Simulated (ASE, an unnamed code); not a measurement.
# 60-degree dislocation dipole in AlN (shuffle set) (120 atoms): cheaper and dearer calculations compared

One fixed geometry of 60-degree dislocation dipole in AlN (shuffle set) (120 atoms) is solved on a ladder of settings. A setting counts as converged where the r.m.s. difference of forces stays under 1 % of the r.m.s. force.

Program: the unnamed code. Level of theory: Kohn-Sham DFT, PBE, PAW (set soft_2), plane waves. Results are calculated unless marked as measured.

Most raw output is cut from this account.

## (1) The structure

The cell holds 120 atoms: 60 Al and 60 N. Cell: a = 26.822 Å, b = 15.252 Å, c = 3.097 Å, α = 92.9°, β = 90.0°, γ = 85.0°. It derives from AlN (zinc-blende). Zinc-blende AlN (a = 4.38 Å), x, y, z along [11-2], [111], [1-10], 5 x 2 x 1 period; two opposite 60-degree dislocations along z, half a cell apart on one glide plane, laid by the isotropic elastic field summed over images, cell tilted by half the Burgers vector; not relaxed, displaced by a Gaussian of 0.02 Å.

What the set-up can't give: The cell is under 6 Å thick along one periodic direction, so every atom has periodic images of itself close by, which move with it. The host structure and its lattice constant were typed by rule, without a check against the phase diagram.

## (2) Plane-wave single point

The first run fixes the reference, at a cutoff of 420 eV.

File input.yaml:

```yaml
crystal:
  lattice:
    - [26.82191, 0.0, 0.0]
    - [1.3411, 15.17277, -0.77425]
    - [0.0, 0.0, 3.09713]
  atoms:
    - { symbol: Al, position: [0.88946, 0.00702, 0.58687] }
    - { symbol: "N", position: [0.88259, 0.13397, 0.58786] }
    - { symbol: Al, position: [0.95114, 0.16211, 0.60175] }
    - { symbol: "N", position: [0.94702, 0.28948, 0.59153] }
    - { symbol: Al, position: [0.788, 0.01878, 0.09411] }
    - { symbol: "N", position: [0.78147, 0.14406, 0.10604] }
    - { symbol: Al, position: [0.84796, 0.18019, 0.10335] }
    - { symbol: "N", position: [0.84454, 0.30552, 0.12511] }
    - { symbol: Al, position: [0.91345, 0.33339, 0.10761] }
    - { symbol: "N", position: [0.91412, 0.45663, 0.1069] }
    - { symbol: Al, position: [0.68823, 0.017, 0.57366] }
    - { symbol: "N", position: [0.68136, 0.14163, 0.61927] }
    - { symbol: Al, position: [0.74582, 0.18777, 0.63586] }
    - { symbol: "N", position: [0.74092, 0.31484, 0.65006] }
    - { symbol: Al, position: [0.80701, 0.35351, 0.63582] }
    - { symbol: "N", position: [0.80679, 0.47418, 0.64467] }
    - { symbol: Al, position: [0.88206, 0.50307, 0.60591] }
    - { symbol: "N", position: [0.89001, 0.62575, 0.58371] }
    - { symbol: Al, position: [0.95704, 0.66164, 0.59137] }
    - { symbol: "N", position: [0.95978, 0.78757, 0.58803] }
    - { symbol: Al, position: [0.58938, 0.00559, 0.07304] }
    - { symbol: "N", position: [0.58174, 0.12958, 0.12138] }
    - { symbol: Al, position: [0.64689, 0.18268, 0.15117] }
    - { symbol: "N", position: [0.63715, 0.30393, 0.1828] }
    - { symbol: Al, position: [0.70404, 0.35805, 0.18437] }
    - { symbol: "N", position: [0.69407, 0.48526, 0.23998] }
    - { symbol: Al, position: [0.77094, 0.52392, 0.14426] }
    - { symbol: "N", position: [0.79915, 0.64814, 0.05775] }
    - { symbol: Al, position: [0.86084, 0.6756, 0.07211] }
    - { symbol: "N", position: [0.86195, 0.80411, 0.07911] }
    - { symbol: Al, position: [0.9268, 0.83505, 0.07903] }
    - { symbol: "N", position: [0.92248, 0.96115, 0.08801] }
    - { symbol: Al, position: [0.49093, 0.98621, 0.55943] }
    - { symbol: "N", position: [0.48316, 0.11056, 0.62646] }
    - { symbol: Al, position: [0.54616, 0.16555, 0.6326] }
    - { symbol: "N", position: [0.53611, 0.29009, 0.69104] }
    - { symbol: Al, position: [0.60018, 0.34152, 0.70273] }
    - { symbol: "N", position: [0.58656, 0.46426, 0.77336] }
    - { symbol: Al, position: [0.65202, 0.51359, 0.78872] }
    - { symbol: "N", position: [0.71799, 0.64178, 0.41007] }
    - { symbol: Al, position: [0.77073, 0.6976, 0.51751] }
    - { symbol: "N", position: [0.76665, 0.81406, 0.54263] }
    - { symbol: Al, position: [0.82951, 0.85154, 0.55882] }
    - { symbol: "N", position: [0.82402, 0.97493, 0.57843] }
    - { symbol: Al, position: [0.39068, 0.96955, 0.06678] }
    - { symbol: "N", position: [0.3834, 0.09451, 0.10477] }
    - { symbol: Al, position: [0.44733, 0.14693, 0.1341] }
    - { symbol: "N", position: [0.43659, 0.27358, 0.19848] }
    - { symbol: Al, position: [0.49897, 0.32523, 0.21822] }
    - { symbol: "N", position: [0.48465, 0.44972, 0.28808] }
    - { symbol: Al, position: [0.54581, 0.49593, 0.31222] }
    - { symbol: "N", position: [0.62827, 0.62472, 0.8816] }
    - { symbol: Al, position: [0.68282, 0.67701, 0.92223] }
    - { symbol: "N", position: [0.66864, 0.80489, 0.98415] }
    - { symbol: Al, position: [0.73072, 0.85537, 0.03509] }
    - { symbol: "N", position: [0.72377, 0.97977, 0.07096] }
    - { symbol: Al, position: [0.29338, 0.95486, 0.56026] }
    - { symbol: "N", position: [0.28557, 0.0857, 0.60189] }
    - { symbol: Al, position: [0.34859, 0.13026, 0.63351] }
    - { symbol: "N", position: [0.34002, 0.25654, 0.6743] }
    - { symbol: Al, position: [0.39948, 0.30944, 0.71325] }
    - { symbol: "N", position: [0.38687, 0.43618, 0.77341] }
    - { symbol: Al, position: [0.44592, 0.48718, 0.80774] }
    - { symbol: "N", position: [0.52813, 0.6134, 0.37921] }
    - { symbol: Al, position: [0.58983, 0.66356, 0.40772] }
    - { symbol: "N", position: [0.57271, 0.7895, 0.47291] }
    - { symbol: Al, position: [0.6349, 0.8434, 0.49895] }
    - { symbol: "N", position: [0.62618, 0.96683, 0.56747] }
    - { symbol: Al, position: [0.19023, 0.95681, 0.0625] }
    - { symbol: "N", position: [0.18481, 0.08266, 0.10711] }
    - { symbol: Al, position: [0.24969, 0.12075, 0.11694] }
    - { symbol: "N", position: [0.24331, 0.24326, 0.14711] }
    - { symbol: Al, position: [0.306, 0.29146, 0.19255] }
    - { symbol: "N", position: [0.2934, 0.42152, 0.25373] }
    - { symbol: Al, position: [0.34901, 0.47452, 0.29021] }
    - { symbol: "N", position: [0.42903, 0.59866, 0.87652] }
    - { symbol: Al, position: [0.48879, 0.64884, 0.90089] }
    - { symbol: "N", position: [0.47504, 0.77364, 0.97719] }
    [... 36 atom lines left out ...]
    - { symbol: Al, position: [0.0577, 0.64831, 0.08144] }
    - { symbol: "N", position: [0.06009, 0.77104, 0.07644] }
    - { symbol: Al, position: [0.12926, 0.79973, 0.07337] }
    - { symbol: "N", position: [0.12589, 0.92547, 0.081] }
    - { symbol: Al, position: [0.02536, 0.81739, 0.58154] }
    - { symbol: "N", position: [0.02339, 0.94222, 0.58024] }
kpoints:
  mp_grid: { grid: [1, 1, 5] }
hamiltonian:
  xc: pbe
scf:
  occupations: { method: gaussian, width: 0.025 }
output:
  forces: true
  stress: true
  populations: true
  dos:
    method: { smearing: { sigma: 0.1 } }
    de: 0.1
    projected: { site_lists: { Al: [Al], "N": ["N"] } }
  eigenvalues: true
  write_density: true
  write_potential: true
  volumetric_format: npy
```

Command:

```console
> dft run input.yaml --threads 4 --pin off --max-ram 8192MiB --backend cpu --events-out ev --progress --plain --runs-dir out
```

The job ended after 79 s (4 threads of Intel Xeon 6975P-C (Granite Rapids), shared host; peak memory 5.3 GiB; 5.1 min of CPU time).

Read from the output:

- free energy: -55435.9996 eV
- free energy per atom: -461.9667 eV/atom
- SCF cycles: 24
- pressure: 5.319 GPa
- r.m.s. force component: 0.9249 eV/Å
- longest force: 4.384 eV/Å
- Fermi energy: 8.658 eV
- levels partly filled by over 2 per cent: 2
- spilling of the projection: 0.007818

The r.m.s. force component of 0.92 eV/Å and the pressure of 5.3 GPa set the scale for the differences below.

## (3) Cutoff 200 eV

The basis is cut, and this run measures the price in accuracy. It goes from 420 to 200 eV.

input.yaml, the sections that differ from step 2:

```yaml
output:
  forces: true
  stress: true
  populations: true
  dos:
    method: { smearing: { sigma: 0.15 } }
    de: 0.1
    projected: { site_lists: { Al: [Al], "N": ["N"] } }
  eigenvalues: true
basis:
  ecutwfc: "200 eV"
# crystal, kpoints, hamiltonian, scf: as in step 2
```

Elapsed: 35 s, on 4 threads; peak memory 2.3 GiB; 2.3 min of CPU time.

The program notes that the cutoff lies under the one recommended for these potentials.

Forces differ from the reference by 136 meV/Å r.m.s., 15 % of their size, far over a tolerance of 1 %; the energy by +1836 meV/atom and the pressure by +12 GPa. The setting is coarser than the default on purpose.

## (4) Spin polarised

Spin is switched on, but no starting moments are typed.

input.yaml, the sections that differ from step 3:

```yaml
scf:
  occupations: { method: gaussian, width: 0.025 }
  lower_state_search: "off"
output:
  forces: true
  stress: true
  populations: true
  dos:
    method: { smearing: { sigma: 0.08 } }
    de: 0.1
    projected: { site_lists: { Al: [Al], "N": ["N"] } }
  eigenvalues: true
magnetization:
  spin_polarized: true
# crystal, kpoints, hamiltonian: as in step 3
# basis: removed
```

Elapsed: 3 min, on 4 threads; peak memory 5.2 GiB; 12 min of CPU time.

The program notes that spin was on with no starting moments and it cut back its work space to fit the memory limit.

Keys that differ from the reference: magnetization.spin_polarized = true and scf.lower_state_search = "off".

Forces differ from the reference by 35 meV/Å r.m.s., 3.8 % of their size; the energy by -0.51 meV/atom. It took 3 min and 34 cycles; the reference's time can't be set against it, since the two runs asked for unlike analyses.

The run gave:

```
free energy                             : -55436.0605 eV
free energy per atom                    : -461.9672 eV/atom
SCF cycles                              : 34
pressure                                : 5.319 GPa
r.m.s. force component                  : 0.9169 eV/Å
longest force                           : 4.337 eV/Å
Fermi energy                            : 8.594 eV
levels partly filled by over 2 per cent : 2
total moment                            : 0.7589 μB
absolute moment                         : 0.8305 μB
spilling of the projection              : 0.007819
```

Length of the force by element and coordination:

```tsv
element	coordination	atoms	mean length of the force (eV/Å)	spread	least	most
Al	all	60	1.27	0.966	0.147	4.01
Al	3	1	3.56	0	3.56	3.56
Al	4	58	1.22	0.929	0.147	4.01
Al	5	1	2.00	0	2.00	2.00
N	all	60	1.27	0.941	0.115	4.34
```

Löwdin charges by element and coordination (they lack the spilled electrons, 0.031 e an atom on average):

```tsv
element	coordination	atoms	mean charge (e)	spread	least	most
Al	all	60	1.07	0.0218	0.963	1.10
Al	3	1	1.01	0	1.01	1.01
Al	4	58	1.07	0.0207	0.963	1.10
Al	5	1	1.09	0	1.09	1.09
N	all	60	-1.01	0.0249	-1.09	-0.918
```

Magnetic moments by element and coordination:

```tsv
element	coordination	atoms	mean moment (μB)	spread	least	most
Al	all	60	7.0e-4	0.0024	-5.0e-4	0.0144
Al	3	1	0.0144	0	0.0144	0.0144
Al	4	58	5.0e-4	0.0017	-1.0e-4	0.0121
Al	5	1	-5.0e-4	0	-5.0e-4	-5.0e-4
N	all	60	0.0051	0.0184	-2.0e-4	0.122
```

Density of states as counts of states in windows of 1 eV (from the Fermi level), total and the larger projections:

```tsv
from (eV)	to (eV)	total up	total down	N p	Al p	Al s	N s
-18	-17	0.8	0.8	0.0	0.4	0.4	0.7
-17	-16	4.8	4.7	0.1	2.5	2.0	4.9
-16	-15	14.6	14.6	0.3	8.2	3.8	16.8
-15	-14	26.5	26.5	0.4	14.1	3.6	34.7
-14	-13	12.0	12.0	0.1	6.2	0.9	16.8
-13	-12	1.4	1.4	0.0	0.6	0.1	2.0
-12	-9	0.0	0.0	0.0	0.0	0.0	0.0
-9	-8	1.5	1.2	1.5	0.6	0.5	0.1
-8	-7	7.0	7.2	8.6	3.0	2.2	0.4
-7	-6	24.2	24.2	30.9	8.3	7.1	1.9
-6	-5	24.1	24.1	32.0	7.7	5.8	2.4
-5	-4	25.0	25.0	36.8	8.0	3.3	1.6
-4	-3	38.9	38.9	61.9	11.2	2.7	1.2
-3	-2	40.7	40.7	70.2	8.6	1.2	0.5
-2	-1	15.7	15.8	28.4	2.2	0.2	0.1
-1	0	3.1	2.5	4.8	0.5	0.1	0.2
0	1	0.7	1.1	0.7	0.6	0.2	0.2
1	2	1.4	1.7	0.3	1.7	0.1	0.5
2	3	4.8	4.6	1.3	4.9	0.5	1.5
3	4	11.8	11.9	4.3	11.8	1.1	3.4
4	5	18.9	18.9	7.7	17.8	2.1	5.3
```

The curve was stored every 0.100 eV, coarse against its broadening of 0.08 eV, so these counts are rough.

The levels nearest the highest filled one (over half full), pooled over k-points and spins:

```tsv
level less the highest filled one (eV)	occupation
-0.266	1
-0.255	1
-0.226	1
-0.0895	1
-0.0266	0.949
0	0.551
0.0758	0
0.182	0
0.508	0
0.554	0
0.644	0
1.07	0
```

## (5) K-mesh 2×2×6

Large cells are often run on few k-points; this run checks whether the reference had enough.

input.yaml, the sections that differ from step 4:

```yaml
kpoints:
  mp_grid: { grid: [2, 2, 6] }
scf:
  occupations: { method: gaussian, width: 0.025 }
output:
  forces: true
  stress: true
  populations: true
  dos:
    method: { smearing: { sigma: 0.15 } }
    de: 0.1
    projected: { site_lists: { Al: [Al], "N": ["N"] } }
  eigenvalues: true
# crystal, hamiltonian: as in step 4
# magnetization: removed
```

It took 7 min on 4 threads; peak memory 5.9 GiB.

Forces differ from the reference by 5.9 meV/Å r.m.s., 0.64 % of their size, within a tolerance of 1 %; the energy by -0.97 meV/atom. It took 7 min and 17 cycles; the reference's time can't be set against it, since the two runs asked for unlike analyses.

## (6) Cutoff 600 eV

The basis is enlarged, to see how much basis error the reference still holds. It goes from 420 to 600 eV.

input.yaml, the sections that differ from step 5:

```yaml
kpoints:
  mp_grid: { grid: [1, 1, 5] }
output:
  forces: true
  stress: true
  populations: true
  dos:
    method: { smearing: { sigma: 0.1 } }
    de: 0.1
    projected: { site_lists: { Al: [Al], "N": ["N"] } }
  eigenvalues: true
basis:
  ecutwfc: "600 eV"
# crystal, hamiltonian, scf: as in step 5
```

It took 2.6 min on 4 threads; peak memory 5.4 GiB.

Forces differ from the reference by 0.32 meV/Å r.m.s., 0.034 % of their size, well within a tolerance of 1 %; the energy by -2.5 meV/atom. It took 2.6 min and 23 cycles; the reference's time can't be set against it, since the two runs asked for unlike analyses.

## (7) Functional r2SCAN (500 eV)

The meta-GGA r2SCAN uses the kinetic energy density as well as the density and its gradient. Besides, the cutoff goes from 420 to 500 eV.

This step: Kohn-Sham DFT, r2SCAN, PAW (set soft_2), plane waves (unnamed code).

Changes to input.yaml since step 6:

```diff
@@ -10,3 +10,3 @@
 hamiltonian:
-  xc: pbe
+  xc: r2scan
 scf:
@@ -22,3 +22 @@
   eigenvalues: true
-basis:
-  ecutwfc: "600 eV"
```

It took 2.7 min on 4 threads; peak memory 5.6 GiB; 9.9 min of CPU time.

Forces differ from the reference by 61 meV/Å r.m.s., 6.6 % of their size; the pressure by -4.5 GPa. It took 2.7 min and 19 cycles; the reference's time can't be set against it, since the two runs asked for unlike analyses.

## (8) Γ point alone

Dropping to Γ tests how far the cell itself samples the zone.

This step: Kohn-Sham DFT, PBE, PAW (set soft_2), plane waves (unnamed code).

input.yaml, the sections that differ from step 7:

```yaml
kpoints:
  mp_grid: { grid: [1, 1, 1] }
hamiltonian:
  xc: pbe
output:
  forces: true
  stress: true
  populations: true
  dos:
    method: { smearing: { sigma: 0.15 } }
    de: 0.1
    projected: { site_lists: { Al: [Al], "N": ["N"] } }
  eigenvalues: true
# crystal, scf: as in step 7
```

The job ended after 19 s (4 threads; peak memory 1.7 GiB).

Forces differ from the reference by 759 meV/Å r.m.s., 82 % of their size, far over a tolerance of 1 %; the energy by +895 meV/atom and the pressure by +6.3 GPa. The setting is coarser than the default on purpose.

## (9) Support functions medium

With localised support functions most steps grow linearly with size, though the diagonalisation grows faster unless the density matrix is cut; this run measures error and cost at this size. The level medium gives here a grid of 144×72×18 points and a radius of 3.46 Å.

This step: Kohn-Sham DFT, PBE, PAW (set soft_2), localised support functions (medium) (unnamed code).

input.yaml, the sections that differ from step 8:

```yaml
kpoints:
  mp_grid: { grid: [1, 1, 5] }
scf:
  occupations: { method: gaussian, width: 0.025 }
  eigensolver: { kind: { support_functions: { accuracy: medium } } }
  max_iter: 150
output:
  forces: true
  stress: true
# crystal, hamiltonian: as in step 8
```

The job ended after 3.1 min (4 threads; peak memory 2.8 GiB; 12 min of CPU time).

The program notes that the band table was not solved further than the SCF left it and it switched symmetry off.

Keys that differ from the reference: support_functions.accuracy = "medium" and scf.max_iter = 150.

Forces differ from the reference by 0.46 meV/Å r.m.s., 0.049 % of their size, well within a tolerance of 1 %; the energy by -2.9 meV/atom. It took 3.1 min and 20 cycles; the reference's time can't be set against it, since the two runs asked for unlike analyses.

## (10) What each setting buys

Differences are against the plane-wave reference (Kohn-Sham DFT, PBE, PAW (set soft_2), plane waves), whose r.m.s. force component is 0.925 eV/Å. Energies are set beside the reference only for runs with its functional, potentials and electron count. The program adds a Pulay correction for the finite basis to its stress, so pressure follows the cutoff otherwise than in a code without one. Times are for 4 threads of Intel Xeon 6975P-C (Granite Rapids), shared host. The reference's time includes the DOS and grids, which some other runs skip.

```tsv
run	Δ force, r.m.s. (meV/Å)	share of r.m.s. force (%)	Δ energy (meV/atom)	Δ pressure (GPa)	cycles	time	host memory (GiB)
reference	-	-	-	-	24	79 s	5.3
cutoff 200 eV	136	14.7	1836	11.8	21	35 s	2.3
spin polarised	35.0	3.78	-0.508	-4.0e-4	34	3 min	5.2
k-mesh 2×2×6	5.88	0.635	-0.971	-0.0062	17	7 min	5.9
cutoff 600 eV	0.319	0.0344	-2.51	-0.0129	23	2.6 min	5.4
functional r2SCAN (500 eV)	61.1	6.61	-	-4.53	19	2.7 min	5.6
Γ point alone	759	82.1	895	6.25	24	19 s	1.7
support functions medium	0.455	0.0492	-2.87	-0.0082	20	3.1 min	2.8
```

[end of part 1 of 2]

[Logs are printed without paths, hosts, clocks, repeated set-up lines and the standing remarks that a program may print on its own settings, such as how far it seeks lower states.]

[Hosts, paths, dates, database ids (printed as entryN), source tags and the programs' standing remarks are cut or masked in the printed files.]
